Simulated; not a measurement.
# 1T-NbSSe bilayer (AA) in a perpendicular field, part 2 of 3

Wanted: the out-of-plane response of the 1T-NbSSe bilayer (AA). A positive field points along +c.

Plane-wave DFT, PBE-D3(BJ), built-in PAW.

So far. Step 2 (Relaxing the slab): The lattice constant a goes from 3.405 to 3.380 Å.

## Step 3: Atoms held, field 0, start network

A sawtooth potential applies the field, turning back in the middle of the vacuum. With the dipole correction the typed value is the field outside the slab. The induced dipole is small, so the SCF threshold is tight.

The cell differs from the one that the last finished run ended in (c 50.976 → 27.178 Å).

input.yaml reads:

```yaml
crystal:
  lattice:
    - [3.379715525, 0.0, 0.0]
    - [-1.6898577625, 2.9269195022, 0.0]
    - [0.0, 0.0, 27.1783427966]
  atoms:
    - { symbol: Se, position: [0.6666666667, 0.3333333333, 0.3311460183] }
    - { symbol: Nb, position: [0.0, 0.0, 0.3947473295] }
    - { symbol: S, position: [0.3333333333, 0.6666666667, 0.4503202249] }
    - { symbol: Se, position: [0.6666666667, 0.3333333333, 0.5498138449] }
    - { symbol: Nb, position: [0.0, 0.0, 0.6128947198] }
    - { symbol: S, position: [0.3333333333, 0.6666666667, 0.6688539817] }
kpoints:
  mp_grid: { grid: [18, 18, 1] }
  band_path:
    path: [[0, 0, 0], [0.5, 0, 0], [0.33333333, 0.33333333, 0], [0, 0, 0]]
    npoints: 16
hamiltonian:
  xc: pbe
  dispersion: d3bj
scf:
  occupations: { method: fermi_dirac, width: 0.05 }
  convergence: { dr2_threshold: 1.0e-10 }
efield:
  axis: 3
  dipole_correction: true
  ramp_position: 0.97
  ramp_width: 0.06
  amplitude: 0
output:
  dos: { projected: true, e_range: [-6, 5] }
  bader: true
  write_potential: true
  write_density: true
  volumetric_format: npy
  elf: true
```

The run is started by

```bash
dft run input.yaml --threads 4 --pin off --max-ram 6144MiB --backend cpu --events-out ev --progress --plain --runs-dir out
```

Numbers of over 12 decimals in the logs are rounded to 6 here.

Log:

```text
[...]
Crystal: 6 atoms, lattice volume = 268.852 Å³
Basis set: ecut = 420 eV, 5287 PW (Γ)
Bands: 42, of which v1, the nominal top of the filled ones, is band 35 counted from 1 (34 counted from 0)
Symmetry: 6 space group operations
[...]
k-points: 37 of 324 (time reversal used)
[...]
SCF iter   1: F=—  HF=-21854.740213 eV  |F-HF|=—  |Δ(HF+E_count)|=         —  Δρ=6.40e-3  dr2=3.47e0  ethr=1.77e-3  p=-0.057 e·Å  D=-3.83e-2 V/Å  ΔV_dip=1.04 eV  dr2_dipole=1.53e0  V_vac-E_F(+/−)=5.70/4.66 eV  ⟨swp⟩=8.7  Hψ=6628  notcnv=0  defer=2
efield: sawtooth ramp at fractional position 0.9700 (set: `efield.ramp_position`, or a place that a band, a saddle search or an elastic batch's reference lends), width 0.0600; the density the first Hamiltonian is built on has a dipole p = -0.057 e·Å; the dipole correction subtracts the counter field D = -3.83e-2 V/Å, which shifts the + side's vacuum level by +1.04 eV against the − side's; the planar-averaged density in the ramp window peaks in size at 2.3e-5 e/Å³
[...]
SCF iter   2: F=—  HF=-21854.681245 eV  |F-HF|=—  |Δ(HF+E_count)|=   5.90e-2  Δρ=1.34e-3  dr2=1.29e-2  ethr=1.77e-3  p=-0.030 e·Å  D=-2.04e-2 V/Å  ΔV_dip=0.55 eV  dr2_dipole=3.76e-4  V_vac-E_F(+/−)=5.45/4.89 eV  ⟨swp⟩=1.2  Hψ=1862  notcnv=0  defer=11
[...]
SCF iter  10: F=-21854.680365 eV  HF=-21854.680365 eV  |F-HF|=3.64e-11  |Δ(HF+E_count)|=  1.09e-10  Δρ=1.03e-7  dr2=5.28e-11  ethr=1.00e-12  p=-0.026 e·Å  D=-1.74e-2 V/Å  ΔV_dip=0.47 eV  dr2_dipole=1.47e-13  V_vac-E_F(+/−)=5.37/4.90 eV  ⟨swp⟩=6.3  Hψ=5652  notcnv=0
SCF 1 converged in 10 iterations: F = -21854.680365 eV  dr2 = 5.28e-11
[...]
NSCF: frozen V_eff on 49 k-points
efield: sawtooth ramp at fractional position 0.9700 (kept from the solve that this one continues, or follows in the run), width 0.0600; the density the first Hamiltonian is built on has a dipole p = -0.026 e·Å; the dipole correction subtracts the counter field D = -1.74e-2 V/Å, which shifts the + side's vacuum level by +0.47 eV against the − side's; the planar-averaged density in the ramp window peaks in size at 1.1e-5 e/Å³
WARN: The output density's exchange-correlation potential varies sharply where the density is thin. Do not read a vacuum level from v_tot or v_xc, or from such a field of the output density. On a cell that repeats whose density bears no net charge and no dipole along the vacuum's axis use v_es (v_loc + v_h of the components); under efield.dipole_correction with no amplitude use v_es + v_field, which holds any externa [...]
SCF converged after 10 iterations
Free energy (F): -21854.680365 eV
[...]
Internal energy: -21854.644755 eV  (E = F + TS)
E sigma→0 (E₀):  -21854.662560 eV
Entropy (-TS):   -0.035610 eV (-5.935 meV/atom)
Fermi energy:    2.135658 eV
Dipole field:    D = -0.017381 V/Å  (p = -0.025824 e·Å, saw-weighted, corrected)
Work function:   Φ+ = 5.3709 eV   Φ− = 4.8985 eV
Levels:          The Fermi level and band energies are counted from a zero that moves with the ramp; work functions are not
[...]
--- Band table (eV; the first three rows and the last of 37) ---
  k-point 0: bands = [... 31 lower, 2.0845, 2.1820, 2.1858, 2.1858, 2.2282, 2.2282, 2.2789, 2.2789, ... 3 higher]
  k-point 1: bands = [... 31 lower, 1.6206, 1.7092, 1.8100, 2.1786, 2.3916, 2.5996, 2.6314, 2.6603, ... 3 higher]
  k-point 2: bands = [... 31 lower, 0.8920, 1.3149, 1.4280, 2.1155, 2.3320, 2.8740, 2.9887, 3.0496, ... 3 higher]
  k-point 36: bands = [... 31 lower, -1.0364, -1.0229, -0.7552, 3.2372, 3.2778, 3.6192, 3.6311, 3.6598, ... 3 higher]
--- Bader charges: 6 sites ---
  site symbol  charge [e]  shift [e]
     0     Se     -0.7020     0.0007
     1     Nb      1.5510     0.0016
     2      S     -0.8820     0.0009
     3     Se     -0.6720     0.0007
     4     Nb      1.5632     0.0015
     5      S     -0.8582     0.0009
  estimated error of the sums over rays = 8.3e-4 e
```

The job ended after 19 s (4 threads of AMD EPYC 9R14 (Zen 4), shared host; peak memory 0.92 GiB).

In the SCF lines HF is the Harris–Foulkes energy and dr2 the Hartree energy of the density residual, in eV; the loop may stop once dr2 is under the threshold and the program's other checks hold. Hψ counts applications of the Hamiltonian.

This step gave:

```
energy at zero smearing        : -21854.6626 eV
work function, upper face      : 5.371 eV
work function, lower face      : 4.899 eV
dipole along the normal        : -0.02582 e·Å
step between the vacuum levels : 0.4724 eV
```

Running mean over a fixed 2.7 Å (it still follows the layers) of the planar mean; the ramp of the sawtooth is left out. The electron's electrostatic potential energy less the Fermi level by z:

```csv
z (Å),electron's electrostatic potential energy less the Fermi level (eV)
3.5,4.90
4.0,4.90
4.5,4.90
5.0,4.90
5.5,4.89
6.0,4.85
6.5,4.70
7.0,3.99
7.5,2.46
8.0,0.709
8.5,-1.12
9.0,-3.56
9.5,-7.11
10.0,-9.25
10.5,-9.83
11.0,-10.2
11.5,-9.94
12.0,-7.03
12.5,-3.42
13.0,-1.70
13.5,-1.05
14.0,-0.788
14.5,-1.66
15.0,-4.10
15.5,-7.61
16.0,-9.44
16.5,-9.90
17.0,-10.2
17.5,-9.57
18.0,-6.28
18.5,-2.55
19.0,-0.100
19.5,2.20
20.0,4.22
20.5,5.13
21.0,5.32
21.5,5.36
22.0,5.37
22.5,5.37
23.0,5.37
23.5,5.37
24.0,5.37
```

The density of states has structure finer than the step of the table below, so its rows give means over 0.2 eV, whole bins alone (the curve runs from -6 to 1.99 eV). Peaks (eV: height): -4.84: 18.4, -4.46: 13.3, -3.55: 15.5, -3.41: 15.1, -3.33: 12.0, -3.19: 11.7, -2.11: 11.2.

Density of states against energy, zero at the Fermi level; means over each step:

energy (eV), density of states (states/eV a cell) and a bar from the least value:
```
     -5.8        2.3 ###
     -5.6        2.7 #####
     -5.4        4.5 ###########
     -5.2        4.1 ##########
     -5.0        2.9 #####
     -4.8        7.6 #####################
     -4.6        5.7 ###############
     -4.4        4.9 ############
     -4.2        2.4 ####
     -4.0        5.3 #############
     -3.8        7.1 ####################
     -3.6        8.3 ########################
     -3.4       10.1 ##############################
     -3.2        8.8 #########################
     -3.0        3.9 #########
     -2.8        4.5 ###########
     -2.6        5.0 ############
     -2.4        4.7 ############
     -2.2        5.6 ###############
     -2.0        4.4 ##########
     -1.8        3.5 #######
     -1.6        4.1 #########
     -1.4        3.3 #######
     -1.2        2.0 ##
     -1.0        1.3 
     -0.8        1.7 #
     -0.6        2.2 ###
     -0.4        2.5 ####
     -0.2        2.9 #####
      0.0        4.3 ##########
      0.2        3.7 ########
      0.4        1.9 ##
      0.6        1.6 #
      0.8        3.8 ########
      1.0        4.3 ##########
      1.2        4.3 ##########
      1.4        4.2 ##########
      1.6        4.6 ###########
      1.8        4.7 ############
```

Projected DOS per atom over height of the atomic layer and energy from the Fermi level. Layers: Se Nb S Se Nb S from below.

Values in states/eV, 22 rows by 6 columns, each cell a mean:
```
0.27 1.94 0.15 0.24 1.98 0.18
0.39 1.49 0.25 0.39 1.51 0.29
0.43 1.28 0.31 0.46 1.25 0.34
0.36 0.85 0.24 0.29 0.76 0.23
0.22 0.84 0.20 0.22 0.87 0.19
0.27 1.24 0.31 0.26 1.23 0.34
0.24 0.76 0.26 0.23 0.73 0.27
0.21 0.51 0.20 0.21 0.49 0.21
0.33 0.31 0.16 0.31 0.28 0.22
0.87 0.46 0.42 0.85 0.38 0.59
0.86 0.38 0.46 0.86 0.38 0.62
1.32 0.52 0.77 1.19 0.47 0.88
1.19 0.48 0.81 0.99 0.46 0.82
0.79 0.46 0.62 0.71 0.73 0.87
0.94 1.55 1.65 1.16 1.69 1.79
1.00 1.27 1.70 1.17 1.24 1.36
0.85 0.88 1.02 0.60 0.77 1.00
0.92 0.50 0.46 0.49 0.57 0.98
1.34 0.94 1.02 0.77 0.92 1.40
0.32 0.44 0.76 0.76 0.54 0.45
0.30 0.71 1.19 0.88 0.56 0.33
0.26 0.43 0.51 0.47 0.38 0.24
```
Columns: height of the atomic layer (Å) from 9 to 18.2 (not evenly spaced); rows upwards: energy from the Fermi level (eV) from -5.96 to 1.96.

Electronic bands along the path, in eV, zero at the Fermi level:

```csv
point,band 31,band 32,band 33,band 34,band 35,band 36,band 37,band 38
Γ,-0.05,-0.05,0.05,0.05,0.05,0.09,0.09,0.14
halfway,-2.14,-1.57,-1.40,-1.25,-0.53,-0.32,1.17,1.45
M,-2.80,-2.09,-1.40,-1.14,-1.13,-0.88,2.02,2.02
halfway,-3.09,-2.81,-2.59,-2.33,-0.03,0.32,1.77,1.89
K,-3.18,-3.17,-3.16,-2.89,1.10,1.14,1.48,1.50
halfway,-2.54,-2.46,-1.80,-1.58,0.06,0.26,0.77,1.03
Γ,-0.05,-0.05,0.05,0.05,0.05,0.09,0.09,0.14
```

Valence density in the ca plane at fractional y = 0.000, with atoms of Nb within 0.2 Å of it. It is the smooth field of the valence electrons, not physical close to the nuclei.

Values in e/Å³, 5 rows by 16 columns, each cell a mean:
```
0.0 0.0 0.0 0.0 0.0 0.1 0.9 3.7 0.6 0.1 0.0 0.1 1.2 3.7 0.5 0.1
0.0 0.0 0.0 0.0 0.1 0.3 0.3 0.5 0.4 0.2 0.1 0.3 0.4 0.5 0.4 0.2
0.0 0.0 0.0 0.0 0.1 0.4 0.3 0.2 0.4 0.3 0.1 0.4 0.3 0.2 0.4 0.3
0.0 0.0 0.0 0.0 0.1 0.2 0.4 1.1 0.4 0.2 0.1 0.3 0.5 1.1 0.3 0.1
0.0 0.0 0.0 0.0 0.0 0.1 1.2 4.5 0.8 0.1 0.0 0.1 1.5 4.4 0.6 0.1
```
Columns run along c (16.0 Å, from fractional 0.13 to 0.72 of the cell), rows up along a (3.4 Å). Atoms in or near the plane, at fractional coordinates: Nb at (0.39, 0.00), Nb at (0.61, 0.00).

Electrostatic potential energy in the ca plane at fractional y = 0.000, with atoms of Nb within 0.2 Å of it. With pseudopotentials it is smooth inside the atoms' cores, unlike the true potential.

Ten even steps from '0' (-66 eV) to '9' (7 eV), each cell a mean:
```
99999999999999999740004899999999985100379999
99999999999999999863247899999999987423689999
99999999999999999987778999999999998877899999
99999999999999888999999889999998889999998899
99999999999999888999999888999988889999998899
99999999999999988998889999999998899888899999
99999999999999999876568999999999998655789999
99999999999999999851015899999999986201479999
99999999999999999730004899999999984000279999
```
Columns run along c (16.0 Å, from fractional 0.13 to 0.72 of the cell; values clipped at the 3rd and 97th percentile), rows up along a (3.4 Å). Atoms in or near the plane, at fractional coordinates: Nb at (0.39, 0.00), Nb at (0.61, 0.00).

ELF in the ca plane at fractional y = 0.000, with atoms of Nb within 0.2 Å of it. It is the smooth field of the valence electrons, not physical close to the nuclei.

Values, 5 rows by 16 columns, each cell a mean:
```
0.00 0.00 0.00 0.01 0.06 0.24 0.37 0.66 0.30 0.15 0.04 0.24 0.40 0.65 0.28 0.15
0.00 0.00 0.00 0.05 0.37 0.64 0.44 0.26 0.52 0.50 0.20 0.63 0.41 0.26 0.55 0.57
0.00 0.00 0.00 0.09 0.56 0.73 0.58 0.28 0.69 0.63 0.28 0.72 0.55 0.29 0.71 0.72
0.00 0.00 0.00 0.03 0.26 0.54 0.37 0.39 0.42 0.39 0.14 0.54 0.36 0.39 0.44 0.44
0.00 0.00 0.00 0.00 0.03 0.16 0.39 0.57 0.32 0.10 0.03 0.17 0.43 0.57 0.27 0.09
```
Columns run along c (16.0 Å, from fractional 0.13 to 0.72 of the cell), rows up along a (3.4 Å). Atoms in or near the plane, at fractional coordinates: Nb at (0.39, 0.00), Nb at (0.61, 0.00).

The work function of the upper face is 5.37 eV.

## Step 4: Atoms held, field 0.1 V/Å

Changes to input.yaml since step 3:

```diff
@@ -26,8 +26,6 @@
   dipole_correction: true
-  ramp_position: 0.97
-  ramp_width: 0.06
-  amplitude: 0
+  ramp_position: 0.954
+  ramp_width: 0.0865
+  amplitude: 0.1
 output:
-  dos: { projected: true, e_range: [-6, 5] }
-  bader: true
   write_potential: true
@@ -35,2 +33 @@
   volumetric_format: npy
-  elf: true
```

Log:

```text
[...]
Crystal: 6 atoms, lattice volume = 268.852 Å³
Basis set: ecut = 420 eV, 5287 PW (Γ)
Bands: 42, of which v1, the nominal top of the filled ones, is band 35 counted from 1 (34 counted from 0)
Symmetry: 6 space group operations
[...]
k-points: 37 of 324 (time reversal used)
[...]
k-point 0: bands = [... 31 lower, 2.0855, 2.1873, 2.1880, 2.1880, 2.2296, 2.2296, 2.2792, 2.2792, ... 3 higher]
  k-point 1: bands = [... 31 lower, 1.6221, 1.7103, 1.8113, 2.1828, 2.3929, 2.6006, 2.6335, 2.6618, ... 3 higher]
  k-point 2: bands = [... 31 lower, 0.8918, 1.3159, 1.4289, 2.1194, 2.3336, 2.8758, 2.9896, 3.0512, ... 3 higher]
  k-point 36: bands = [... 31 lower, -1.0386, -1.0266, -0.7528, 3.2369, 3.2792, 3.6201, 3.6327, 3.6606, ... 3 higher]
[key lines of the parts left out:]
SCF converged after 12 iterations
Free energy (F): -21854.680866 eV
Fermi energy:    2.137643 eV
Dipole field:    D = 0.024120 V/Å  (p = 0.035837 e·Å, saw-weighted, corrected)
```

Wall time 11 s (4 threads); peak memory 0.88 GiB.

The dipole is 0.0358 e·Å, 0.0617 e·Å from its value without field.

## Step 5: Single point, field -0.1 V/Å

Changes to input.yaml since step 4:

```diff
@@ -28,3 +28,3 @@
   ramp_width: 0.0865
-  amplitude: 0.1
+  amplitude: -0.1
 output:
```

Log:

```text
[...]
Crystal: 6 atoms, lattice volume = 268.852 Å³
Basis set: ecut = 420 eV, 5287 PW (Γ)
Bands: 42, of which v1, the nominal top of the filled ones, is band 35 counted from 1 (34 counted from 0)
Symmetry: 6 space group operations
[...]
k-points: 37 of 324 (time reversal used)
[...]
k-point 0: bands = [... 31 lower, 2.0852, 2.1785, 2.1855, 2.1855, 2.2287, 2.2287, 2.2806, 2.2806, ... 3 higher]
  k-point 1: bands = [... 31 lower, 1.6212, 1.7100, 1.8107, 2.1763, 2.3922, 2.6005, 2.6312, 2.6609, ... 3 higher]
  k-point 2: bands = [... 31 lower, 0.8943, 1.3156, 1.4290, 2.1136, 2.3323, 2.8739, 2.9897, 3.0500, ... 3 higher]
  k-point 36: bands = [... 31 lower, -1.0341, -1.0141, -0.7557, 3.2394, 3.2783, 3.6201, 3.6313, 3.6609, ... 3 higher]
[key lines of the parts left out:]
SCF converged after 12 iterations
Free energy (F): -21854.686031 eV
Fermi energy:    2.135563 eV
Dipole field:    D = -0.058878 V/Å  (p = -0.087479 e·Å, saw-weighted, corrected)
```

Run time: 11 s. Hardware: 4 threads; peak memory 0.88 GiB.

The dipole is -0.0875 e·Å, -0.0617 e·Å from its value without field.

## Step 6: Single point, field 0.5 V/Å

Changes to input.yaml since step 5:

```diff
@@ -26,5 +26,5 @@
   dipole_correction: true
-  ramp_position: 0.954
-  ramp_width: 0.0865
-  amplitude: -0.1
+  ramp_position: 0.8939
+  ramp_width: 0.2067
+  amplitude: 0.5
 output:
```

Log:

```text
[...]
Crystal: 6 atoms, lattice volume = 268.852 Å³
Basis set: ecut = 420 eV, 5287 PW (Γ)
Bands: 42, of which v1, the nominal top of the filled ones, is band 35 counted from 1 (34 counted from 0)
Symmetry: 6 space group operations
[...]
k-points: 37 of 324 (time reversal used)
[...]
k-point 0: bands = [... 31 lower, 2.0759, 2.1850, 2.1850, 2.1950, 2.2227, 2.2227, 2.2686, 2.2686, ... 3 higher]
  k-point 1: bands = [... 31 lower, 1.6162, 1.7015, 1.8046, 2.1864, 2.3861, 2.5914, 2.6286, 2.6561, ... 3 higher]
  k-point 2: bands = [... 31 lower, 0.8797, 1.3072, 1.4209, 2.1218, 2.3280, 2.8692, 2.9801, 3.0460, ... 3 higher]
  k-point 36: bands = [... 31 lower, -1.0359, -1.0088, -0.7545, 3.2228, 3.2719, 3.6115, 3.6271, 3.6516, ... 3 higher]
[key lines of the parts left out:]
SCF converged after 12 iterations
Free energy (F): -21854.744574 eV
Fermi energy:    2.132919 eV
Dipole field:    D = 0.190353 V/Å  (p = 0.282821 e·Å, saw-weighted, corrected)
```

Elapsed: 11 s, on 4 threads; peak memory 0.88 GiB; 42 s of CPU time.

The dipole is 0.283 e·Å, 0.309 e·Å from its value without field.

## Step 7: Atoms held, field -0.3 V/Å

Changes to input.yaml since step 6:

```diff
@@ -26,6 +26,8 @@
   dipole_correction: true
-  ramp_position: 0.8939
-  ramp_width: 0.2067
-  amplitude: 0.5
+  ramp_position: 0.9514
+  ramp_width: 0.0917
+  amplitude: -0.3
 output:
+  dos: { projected: true, e_range: [-6, 5] }
+  bader: true
   write_potential: true
@@ -33 +35,2 @@
   volumetric_format: npy
+  elf: true
```

Log:

```text
[...]
Crystal: 6 atoms, lattice volume = 268.852 Å³
Basis set: ecut = 420 eV, 5287 PW (Γ)
Bands: 42, of which v1, the nominal top of the filled ones, is band 35 counted from 1 (34 counted from 0)
Symmetry: 6 space group operations
[...]
k-points: 37 of 324 (time reversal used)
[...]
k-point 36: bands = [... 31 lower, -1.0371, -0.9982, -0.7609, 3.2389, 3.2744, 3.6174, 3.6271, 3.6586, ... 3 higher]
--- Bader charges: 6 sites ---
  site symbol  charge [e]  shift [e]
     0     Se     -0.6871     0.0007
     1     Nb      1.5523     0.0016
     2      S     -0.8816     0.0009
     3     Se     -0.6721     0.0007
     4     Nb      1.5609     0.0015
     5      S     -0.8723     0.0009
  estimated error of the sums over rays = 8.6e-4 e
[key lines of the parts left out:]
SCF converged after 12 iterations
Free energy (F): -21854.715856 eV
Fermi energy:    2.130593 eV
Dipole field:    D = -0.141865 V/Å  (p = -0.210780 e·Å, saw-weighted, corrected)
```

Wall time 19 s (4 threads); peak memory 0.9 GiB.

The dipole is -0.211 e·Å, -0.185 e·Å from its value without field.

## Step 8: Response, atoms held

This step: plane-wave DFT, PBE-D3(BJ), built-in PAW; response to a field along the normal, atoms held.

The dipoles give the slope, and the difference of two potentials shows where the field is screened.

Numbers from this step:

```
equivalent conductor thickness p/(ε₀AE) : 11.28 Å
distance between the outer atoms        : 9.178 Å
```

Dipole of the cell against applied field:

```csv
applied field (V/Å),dipole of the cell (e·Å)
-0.300,-0.211
-0.100,-0.0875
0.000,-0.0258
0.100,0.0358
0.500,0.283
```

Local field over the applied field, running mean. From the potentials at -0.1 and 0.1 V/Å; running mean over 2.5 Å. The local field over applied field by z:

z (Å), local field over applied field and a bar from the least value:
```
      4.5      0.998 ##############################
      5.0      0.995 ##############################
      5.5      0.986 ##############################
      6.0      0.963 #############################
      6.5      0.905 ###########################
      7.0      0.791 ########################
      7.5      0.631 ###################
      8.0      0.454 ##############
      8.5      0.279 #########
      9.0      0.136 ####
      9.5      0.060 ##
     10.0      0.029 #
     10.5      0.018 #
     11.0      0.017 #
     11.5      0.016 #
     12.0      0.006 
     12.5      0.000 
     13.0     -0.005 
     13.5     -0.008 
     14.0     -0.009 
     14.5     -0.008 
     15.0     -0.002 
     15.5      0.006 
     16.0      0.013 #
     16.5      0.016 #
     17.0      0.029 #
     17.5      0.056 ##
     18.0      0.128 ####
     18.5      0.262 ########
     19.0      0.437 #############
     19.5      0.615 ###################
     20.0      0.782 ########################
     20.5      0.903 ###########################
     21.0      0.963 #############################
     21.5      0.987 ##############################
     22.0      0.996 ##############################
     22.5      0.999 ##############################
     23.0      1.000 ##############################
```

Electrons, planar mean, per unit field. Induced electron density against z:

z (Å), induced electron density (e/Å³ per V/Å) and a bar from the least value:
```
        5    0.00002 ###############
        6    0.00018 ################
        7    0.00121 ####################
        8    0.00357 ##############################
        9    0.00077 ##################
       10   -0.00056 #############
       11    0.00022 ################
       12    0.00015 ################
       13    0.00001 ###############
       14    0.00003 ###############
       15   -0.00006 ###############
       16   -0.00022 ##############
       17    0.00070 ##################
       18   -0.00086 ############
       19   -0.00372 
       20   -0.00128 ##########
       21   -0.00017 ###############
       22   -0.00002 ###############
       23    0.00000 ###############
```

By hand: between -0.1 and 0.1 V/Å the dipole changes by 0.1233 e·Å, a slope of 0.6166 e·Å²/V. A perfect conductor of thickness t has p = ε₀AEt, so t = 180.95 × 0.6166 / 9.892 = 11.28 Å (e/ε₀ = 180.95 V·Å, A in Å²).

The induced dipole is that of a conductor 11.28 Å thick.

[end of part 2 of 3]

[Logs are printed without paths, hosts, clocks, repeated set-up lines and the standing remarks that a program may print on its own settings, such as how far it seeks lower states.]

[Hosts, paths, dates, database ids (printed as entryN), source tags and the programs' standing remarks are cut or masked in the printed files.]

[Maps of the electrostatic potential energy from the program leave out the sawtooth potential of an applied field or a dipole correction, so their vacuum need not be flat; planar profiles and work functions include it.]
